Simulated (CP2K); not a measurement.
**Near-edge X-ray absorption of trifluoromethyloxirane by TDDFT**

Where do the core excitations of trifluoromethyloxirane lie (O K edge), and which settings decide that?

Program: CP2K 2026.2. Level of theory: linear-response TDDFT with core-valence separation, all-electron GAPW. Results are calculated unless marked as measured.

### 1. The starting structure

Bond lengths: F1–C2 1.353 Å, C2–F3 1.355 Å, C2–F4 1.352 Å, C2–C5 1.482 Å, C5–C6 1.507 Å, C5–O7 1.436 Å, C6–O7 1.437 Å, C5–H8 1.080 Å, C6–H9 1.084 Å, C6–H10 1.083 Å. Angles: F1–C2–F3 107.5°, F1–C2–F4 108.1°, F1–C2–C5 112.5°, F3–C2–F4 107.6°, F3–C2–C5 109.9°, F4–C2–C5 111.0°, C2–C5–C6 121.6°, C2–C5–O7 116.9°, C2–C5–H8 112.2°, C6–C5–O7 58.4°, C6–C5–H8 119.5°, O7–C5–H8 118.1°, C5–C6–O7 58.4°, C5–C6–H9 119.1°.

### 2. Geometry

The start structure is a rough guess, built from the bonding pattern.

Input file run.inp:

```
&GLOBAL
  PROJECT mol
  RUN_TYPE GEO_OPT
  PRINT_LEVEL LOW
  PREFERRED_DIAG_LIBRARY SCALAPACK
&END GLOBAL
&MOTION
  &GEO_OPT
    OPTIMIZER BFGS
    MAX_ITER 60
    MAX_FORCE 6.0E-4
    MAX_DR 6.0E-3
    RMS_DR 3.0E-3
  &END GEO_OPT
&END MOTION
&FORCE_EVAL
  &DFT
    BASIS_SET_FILE_NAME BASIS_MOLOPT_UZH
    POTENTIAL_FILE_NAME POTENTIAL_UZH
    CHARGE 0
    &MGRID
      CUTOFF 320
      REL_CUTOFF 40
    &END MGRID
    &SCF
      EPS_SCF 1.0E-6
      MAX_SCF 60
    &END SCF
    &XC
      &XC_FUNCTIONAL PBE
      &END XC_FUNCTIONAL
    &END XC
  &END DFT
  &SUBSYS
    &CELL
      ABC 12 12 12
      PERIODIC XYZ
    &END CELL
    &TOPOLOGY
      &CENTER_COORDINATES
      &END CENTER_COORDINATES
    &END TOPOLOGY
    &COORD
      F     1.153500    0.759600    1.258500
      C     1.190400    0.226100    0.015800
      F     1.473700    1.228600   -0.849900
      F     2.213700   -0.656700   -0.033300
      C    -0.087400   -0.421400   -0.362700
      C    -1.405800    0.043200    0.199500
      O    -0.770300   -1.158900    0.663200
      H    -0.052600   -0.844800   -1.355100
      H    -1.421600    0.890400    0.874800
      H    -2.293500   -0.066200   -0.410800
    &END COORD
    &KIND F
      BASIS_SET TZV2P-MOLOPT-PBE-GTH-q7
      POTENTIAL GTH-PBE-q7
    &END KIND
    &KIND C
      BASIS_SET TZV2P-MOLOPT-PBE-GTH-q4
      POTENTIAL GTH-PBE-q4
    &END KIND
    &KIND O
      BASIS_SET TZV2P-MOLOPT-PBE-GTH-q6
      POTENTIAL GTH-PBE-q6
    &END KIND
    &KIND H
      BASIS_SET TZV2P-MOLOPT-PBE-GTH-q1
      POTENTIAL GTH-PBE-q1
    &END KIND
  &END SUBSYS
&END FORCE_EVAL
```

Launch:

```sh
> OMP_NUM_THREADS=2 cp2k.psmp -i run.inp -o run.out
```

Numbers of over 12 decimals in the logs are rounded to 6 here.

Log:

```text
 [... set-up and first SCF ...]
    15 DIIS/Diag.  0.91E-06    0.9     0.00000061      -107.5633501289 -6.79E-12
  *** SCF run converged in    15 steps ***
  Electronic density on regular grids:        -42.0000003942       -0.0000003942
  Core density on regular grids:               41.9999999984       -0.0000000016
  Total charge density on r-space grids:       -0.0000003958
  Total charge density g-space grids:          -0.0000003958
  Overlap energy of the core charge distribution:               1.24992e-06
[...]
Total charge density on r-space grids:        0.0000046053
  Total charge density g-space grids:           0.0000046053
  Overlap energy of the core charge distribution:               9.50482e-07
  Self energy of the core charge distribution:               -278.815565
  Core Hamiltonian energy:                                     80.050013
  Hartree energy:                                             114.944710
  Exchange-correlation energy:                                -23.747061
  Total energy:                                              -107.567902
 ENERGY| Total FORCE_EVAL ( QS ) energy [hartree]           -107.567902
```

Wall time 4.4 min (2 threads of Arm Neoverse V2, shared host); peak memory 0.99 GiB.

The optimisation converged. Bond lengths (Å): F1–C2 1.356, C2–F3 1.371, C2–F4 1.362, C2–C5 1.515, C5–C6 1.472, C5–O7 1.435, C6–O7 1.451, C–H 1.092 to 1.094.

### 3. O K edge, PBEh(45%), aug-cc-pVDZ

One atom of each bonding pattern is excited: O7 (bonded to 2 C).

Input file run.inp:

```
&GLOBAL
  PROJECT mol
  RUN_TYPE ENERGY
  PRINT_LEVEL LOW
  PREFERRED_DIAG_LIBRARY SCALAPACK
&END GLOBAL
&FORCE_EVAL
  &DFT
    BASIS_SET_FILE_NAME EMSL_BASIS_SETS
    POTENTIAL_FILE_NAME POTENTIAL
    AUTO_BASIS RI_XAS MEDIUM
    CHARGE 0
    &MGRID
      CUTOFF 300
      REL_CUTOFF 50
      NGRIDS 5
    &END MGRID
    &QS
      METHOD GAPW
    &END QS
    &POISSON
      PERIODIC NONE
      PSOLVER WAVELET
    &END POISSON
    &SCF
      SCF_GUESS ATOMIC
      EPS_SCF 1.0E-07
      MAX_SCF 60
    &END SCF
    &XC
      &XC_FUNCTIONAL
        &HYB_GGA_XC_PBEH
          _BETA 0.45
        &END HYB_GGA_XC_PBEH
      &END XC_FUNCTIONAL
      &HF
        FRACTION 0.45
        &MEMORY
          MAX_MEMORY 4800
        &END MEMORY
      &END HF
    &END XC
    &XAS_TDP
      &DONOR_STATES
        DEFINE_EXCITED BY_INDEX
        ATOM_LIST 7
        STATE_TYPES 1s
        N_SEARCH 7
        LOCALIZE
      &END DONOR_STATES
      TAMM_DANCOFF T
      N_EXCITED 30
      GRID O 150 200
      &KERNEL
        RI_REGION 3
        &XC_FUNCTIONAL
          &HYB_GGA_XC_PBEH
            _BETA 0.45
          &END HYB_GGA_XC_PBEH
        &END XC_FUNCTIONAL
        &EXACT_EXCHANGE
          FRACTION 0.45
        &END EXACT_EXCHANGE
      &END KERNEL
    &END XAS_TDP
    &LOCALIZE
    &END LOCALIZE
  &END DFT
  &SUBSYS
    &CELL
      ABC 13 13 13
      PERIODIC NONE
    &END CELL
    &TOPOLOGY
      &CENTER_COORDINATES
      &END CENTER_COORDINATES
    &END TOPOLOGY
    &COORD
      F     1.156654    0.781291    1.265224
      C     1.191272    0.235221    0.024233
      F     1.512712    1.222634   -0.871372
      F     2.226785   -0.649596    0.016078
      C    -0.118250   -0.415162   -0.373398
      C    -1.396920    0.060458    0.179155
      O    -0.794059   -1.177079    0.638106
      H    -0.081192   -0.866912   -1.369038
      H    -1.395461    0.869396    0.912352
      H    -2.301541   -0.060250   -0.421341
    &END COORD
    &KIND F
      BASIS_SET aug-cc-pVDZ
      POTENTIAL ALL
    &END KIND
    &KIND C
      BASIS_SET aug-cc-pVDZ
      POTENTIAL ALL
    &END KIND
    &KIND O
      BASIS_SET aug-cc-pVDZ
      POTENTIAL ALL
    &END KIND
    &KIND H
      BASIS_SET aug-cc-pVDZ
      POTENTIAL ALL
    &END KIND
  &END SUBSYS
&END FORCE_EVAL
```

Log:

```text
[banner, memory and clock lines left out]
 [... set-up lines ...]
 [... banner ...]
 TOTAL NUMBERS AND MAXIMUM NUMBERS
  Total number of            - Atomic kinds:                                   4
                             - Atoms:                                         10
                             - Shell sets:                                    71
                             - Shells:                                        78
                             - Primitive Cartesian functions:                140
                             - Cartesian basis functions:                    202
                             - Spherical basis functions:                    188
  Maximum angular momentum of the orbital basis functions:                     2
 SCF PARAMETERS         Density guess:                                    ATOMIC
                        max_scf:                                              60
                        max_scf_history:                                       0
                        max_diis:                                              4
                        eps_scf:                                        1.00E-07
                        eps_scf_history:                                0.00E+00
                        eps_diis:                                       1.00E-01
                        eps_eigval:                                     1.00E-05
                        level_shift [a.u.]:                             0.000000
                        Mixing method:                           DIRECT_P_MIXING
                        No outer SCF
 Extrapolation method: initial_guess
 Number of electrons:                                                         56
 Number of occupied orbitals:                                                 28
 Number of molecular orbitals:                                                28
 Number of orbital functions:                                                188
 Number of independent orbital functions:                                    188
 SCF WAVEFUNCTION OPTIMIZATION
  Step     Update method      Time    Convergence         Total energy    Change
     1 P_Mix/Diag. 0.40E+00   12.6     0.78774700      -491.9407571853 -4.92E+02
     2 P_Mix/Diag. 0.40E+00    2.4     0.44403689      -491.1401847439  8.01E-01
     3 P_Mix/Diag. 0.40E+00    2.4     0.25472071      -490.7795595754  3.61E-01
     4 P_Mix/Diag. 0.40E+00    2.4     0.14853238      -490.6090963365  1.70E-01
     5 P_Mix/Diag. 0.40E+00    2.5     0.08729939      -490.5238842983  8.52E-02
     6 DIIS/Diag.  0.45E-02    2.5     0.05609176      -490.4790974005  4.48E-02
     7 DIIS/Diag.  0.92E-03    2.5     0.00022214      -490.4213882600  5.77E-02
     8 DIIS/Diag.  0.86E-03    2.5     0.00409719      -490.4213886998 -4.40E-07
     9 DIIS/Diag.  0.97E-03    2.5     0.00086354      -490.4213897892 -1.09E-06
    10 DIIS/Diag.  0.78E-04    2.5     0.00015958      -490.4213914378 -1.65E-06
    11 DIIS/Diag.  0.78E-05    2.4     0.00002616      -490.4213914617 -2.39E-08
    12 DIIS/Diag.  0.48E-05    2.5     0.00000279      -490.4213914621 -3.65E-10
    13 DIIS/Diag.  0.56E-05    2.5     0.00000190      -490.4213914621 -5.51E-12
    14 DIIS/Diag.  0.66E-06    2.5     0.00000027      -490.4213914621 -2.04E-11
    15 DIIS/Diag.  0.29E-06    2.5     0.00000012      -490.4213914621 -6.25E-13
    16 DIIS/Diag.  0.44E-07    2.5     0.00000004      -490.4213914621 -2.27E-13
  *** SCF run converged in    16 steps ***
  Electronic density on regular grids:        -39.3532159506       16.6467840494
  Core density on regular grids:               56.0000000000        0.0000000000
  Hard and soft densities (Lebedev):         -213.7478215789     -197.1010410185
  Total Rho_soft + Rho1_hard - Rho1_soft      -55.9999965110
  Total charge density (r-space):               0.0000034890
  Total Rho_soft + Rho0_soft (g-space):         0.0000031565
  Overlap energy of the core charge distribution:               2.78856e-06
  Self energy of the core charge distribution:               -478.169951
  Core Hamiltonian energy:                                    -41.486751
  Hartree energy:                                             118.101807
  Exchange-correlation energy:                                -12.062300
  Hartree-Fock Exchange energy:                               -24.726766
  GAPW| Exc from hard and soft atomic rho1:                   -20.053127
  GAPW| local Eh = 1 center integrals:                        -32.024306
  Total energy:                                              -490.421391
  !===========================================================================!
  !                              XAS TDP                                      !
  !    Starting TDDFPT driven X-rays absorption spectroscopy calculations     !
  !===========================================================================!
  # Create and initialize the XAS_TDP environment
 LOCALIZE| The spread relative to a set of orbitals is computed
 LOCALIZE| Orbitals to be localized: Those with index between          1 and        7
 LOCALIZE| Spread defined by the Berry phase operator
 LOCALIZE| Optimal unitary transformation generated by Jacobi algorithm
  XAS_TDP| Reference calculation: Restricted Closed-Shell Kohn-Sham
  XAS_TDP| Tamm-Dancoff Approximation (TDA): On
  XAS_TDP| Transition Dipole Representation: VELOCITY
  XAS_TDP| EPS_PGF_XAS: 1.0E-05 (= EPS_PGF_ORB)
  XAS_TDP| EPS_FILTER: 1.0E-10
  XAS_TDP| Radial Grid(s) Info: Kind,  na,  nr
                                   O, 150, 200
  XAS_TDP| RI Region's Radius:  3.00 Ang
  XAS_TDP| XC Kernel Functional(s) used for the kernel:
 [... set-up lines ...]
  XAS_TDP| Exact Exchange Kernel: Yes
  EXACT_EXCHANGE| Scale: 0.450
  EXACT_EXCHANGE| Potential : Coulomb
  EXACT_EXCHANGE| EPS_SCREENING: 1.0E-08
  XAS_TDP| Overlap matrix occupation:  1.00
  # Localizing core orbitals for better identification
    Spread Functional     sum_in -w_i ln(|z_in|^2)    sum_in w_i(1-|z_in|^2)
                          sum_in w_i(1-|z_in|^2)/n
    Initial Spread (Berry) :                 0.4778880821        0.4774758079
                                             0.0682108297
    Localization by iterative Jacobi rotation
    Localization  for spin   1 converged in      2 iterations
    Spread Functional     sum_in -w_i ln(|z_in|^2)    sum_in w_i(1-|z_in|^2)
                          sum_in w_i(1-|z_in|^2)/n
    Total Spread (Berry) :                   0.4739161630        0.4735117506
                                             0.0676445358
  # Diagonalize localized MOs wrt the KS matrix in the subspace of each excited
    atom for better donor state identification.
  # Assign the relevant subset of the    7  lowest energy MOs to excited atoms
                    Associated    Associated        Distance to   MO spread (Ang^2)
  Spin  MO index    atom index     atom kind    MO center (Ang)   -w_i ln(|z_ij|^2)
     1         4             7             O          1.377E-04           1.497E-02
  # Integrating the xc kernel on the atomic grids ...
      Excited atom, natoms in RI_REGION:
                 7                    8
  # Computing the RI 3-center Coulomb integrals ...
  # Computing the RI 3-center Exchange integrals for batch    1(/   1) of 1 atoms of kind: O
  # Start of calculations for donor state of type 1s for atom   7 of kind O
    The following localized MO(s) have been associated with the donor state(s)
    based on the overlap with the components of a minimal STO basis:
                                             Spin   MO index     overlap(sum)
                                                1          4          0.99654
    The next best overlap for spin 1 is 0.00000 for MO with index    1
    Mulliken population analysis retricted to the associated MO(s) yields:
                                                  Spin  MO index     charge
                                                     1         4      0.997
    Calculations done:
    First singlet XAS excitation energy (eV):                530.839126
  !===========================================================================!
  !     End of TDDFPT driven X-rays absorption spectroscopy calculations      !
  !===========================================================================!
 ENERGY| Total FORCE_EVAL ( QS ) energy [hartree]           -490.421391
```

It took 55 s on 2 threads; peak memory 1.9 GiB.

188 basis functions. The leading line of an atom is its first one with 35 % of the strongest within 2.5 eV of its lowest line over the strength cut. The first lines with a strength over 0.0015, states within 0.01 eV together:

```tsv
atom	energy (eV)	states	strength, one atom
O7 (bonded to 2 C)	530.84	1	0.0425
	531.04	1	0.0408
	534.51	1	0.0096
	534.64	1	0.0042
	535.17	1	0.0043
	535.31	1	0.0023
	535.63	1	0.0028
```

On this uncorrected scale the thresholds (GW2X ionisation energy less its shift, from the run below) lie at O7 534.5 eV; lines above them are discretised continuum.

Broadened with Gaussians of full width 0.5 eV, alike atoms added (oscillator strength per eV; rows of zeros left out):

```tsv
E (eV)	sum
530.25	0.002
530.50	0.026
530.75	0.104
531.00	0.135
531.25	0.059
531.50	0.008
532.50	0.001
532.75	0.002
533.00	0.001
533.25	0.001
533.50	0.001
533.75	0.002
534.00	0.002
534.25	0.010
534.50	0.024
534.75	0.019
535.00	0.012
535.25	0.014
535.50	0.011
535.75	0.007
536.00	0.002
536.25	0.001
536.50	0.002
536.75	0.003
537.00	0.008
537.25	0.013
537.50	0.012
537.75	0.010
538.00	0.009
538.25	0.009
538.50	0.010
538.75	0.009
539.00	0.006
539.25	0.003
539.50	0.004
539.75	0.006
540.00	0.005
540.25	0.009
```

### 4. GW2X correction, O K edge

Changed: GW2X switched on. The orbitals of the earlier run with this functional and basis are copied in, so most of the SCF is skipped.

Changes to run.inp since step 3:

```diff
@@ -25,3 +25,3 @@
     &SCF
-      SCF_GUESS ATOMIC
+      SCF_GUESS RESTART
       EPS_SCF 1.0E-07
@@ -64,2 +64,4 @@
       &END KERNEL
+      &GW2X
+      &END GW2X
     &END XAS_TDP
```

Log:

```text
 [... SCF ...]
 Total energy:                                              -490.421391
 [...]
  # Start of calculations for donor state of type 1s for atom   7 of kind O
    The following localized MO(s) have been associated with the donor state(s)
    based on the overlap with the components of a minimal STO basis:
                                             Spin   MO index     overlap(sum)
                                                1          4          0.99654
    The next best overlap for spin 1 is 0.00000 for MO with index    1
    Mulliken population analysis retricted to the associated MO(s) yields:
                                                  Spin  MO index     charge
                                                     1         4      0.997
    - GW2X correction for donor MO with spin  1 and MO index    4:
                             iteration                convergence (eV)
                                     1                       17.095443
                                     2                        4.537487
                                     3                        0.115969
                                     4                        0.000063
      Final GW2X shift for this donor MO (eV):   4.772493
    Calculations done:
    First singlet XAS excitation energy (eV):                535.611620
    Ionization potentials for XPS (GW2X):                    539.285636
  !===========================================================================!
  !     End of TDDFPT driven X-rays absorption spectroscopy calculations      !
  !===========================================================================!
 ENERGY| Total FORCE_EVAL ( QS ) energy [hartree]           -488.527568
```

Elapsed: 20 s, on 2 threads; peak memory 2 GiB; 34 s of CPU time.

The closing ENERGY line (-488.528 Ha) differs from the SCF total energy (-490.421 Ha); it is printed after the GW2X step and isn't used here.

Against PBEh(45%) in aug-cc-pVDZ, the leading line moves by +4.77 eV, to 535.61 eV.

```tsv
atom	GW2X shift (eV)	core ionisation energy (eV)	leading line (eV)	term value (eV)
O7	4.77	539.29	535.61	3.68
```

### 5. Another functional, O K edge

Changed: functional from PBEh(45%) to PBE0.

Changes to run.inp since step 3:

```diff
@@ -32,3 +32,2 @@
         &HYB_GGA_XC_PBEH
-          _BETA 0.45
         &END HYB_GGA_XC_PBEH
@@ -36,3 +35,3 @@
       &HF
-        FRACTION 0.45
+        FRACTION 0.25
         &MEMORY
@@ -57,3 +56,2 @@
           &HYB_GGA_XC_PBEH
-            _BETA 0.45
           &END HYB_GGA_XC_PBEH
@@ -61,3 +59,3 @@
         &EXACT_EXCHANGE
-          FRACTION 0.45
+          FRACTION 0.25
         &END EXACT_EXCHANGE
```

Log:

```text
 [... SCF ...]
 Total energy:                                              -490.411409
 [...]
  # Start of calculations for donor state of type 1s for atom   7 of kind O
    The following localized MO(s) have been associated with the donor state(s)
    based on the overlap with the components of a minimal STO basis:
                                             Spin   MO index     overlap(sum)
                                                1          4          0.99593
    The next best overlap for spin 1 is 0.00000 for MO with index    1
    Mulliken population analysis retricted to the associated MO(s) yields:
                                                  Spin  MO index     charge
                                                     1         4      0.996
    Calculations done:
    First singlet XAS excitation energy (eV):                522.926572
  !===========================================================================!
  !     End of TDDFPT driven X-rays absorption spectroscopy calculations      !
  !===========================================================================!
 ENERGY| Total FORCE_EVAL ( QS ) energy [hartree]           -490.411409
```

Run time: 53 s. Hardware: 2 threads; peak memory 1.9 GiB.

Against PBEh(45%) in aug-cc-pVDZ, the leading line moves by -7.91 eV, to 522.93 eV; the strength of O7's goes from 0.0425 to 0.0290. The next line of O7 over the strength cut lies 0.12 eV higher, against 0.20.

[end of part 1 of 2]

[Banner, clock and machine lines of the logs are left out without a mark of their own.]

[Logs are printed without paths, hosts, clocks, repeated set-up lines and the standing remarks that a program may print on its own settings, such as how far it seeks lower states.]

[Hosts, paths, dates, database ids (printed as entryN), source tags and the programs' standing remarks are cut or masked in the printed files.]
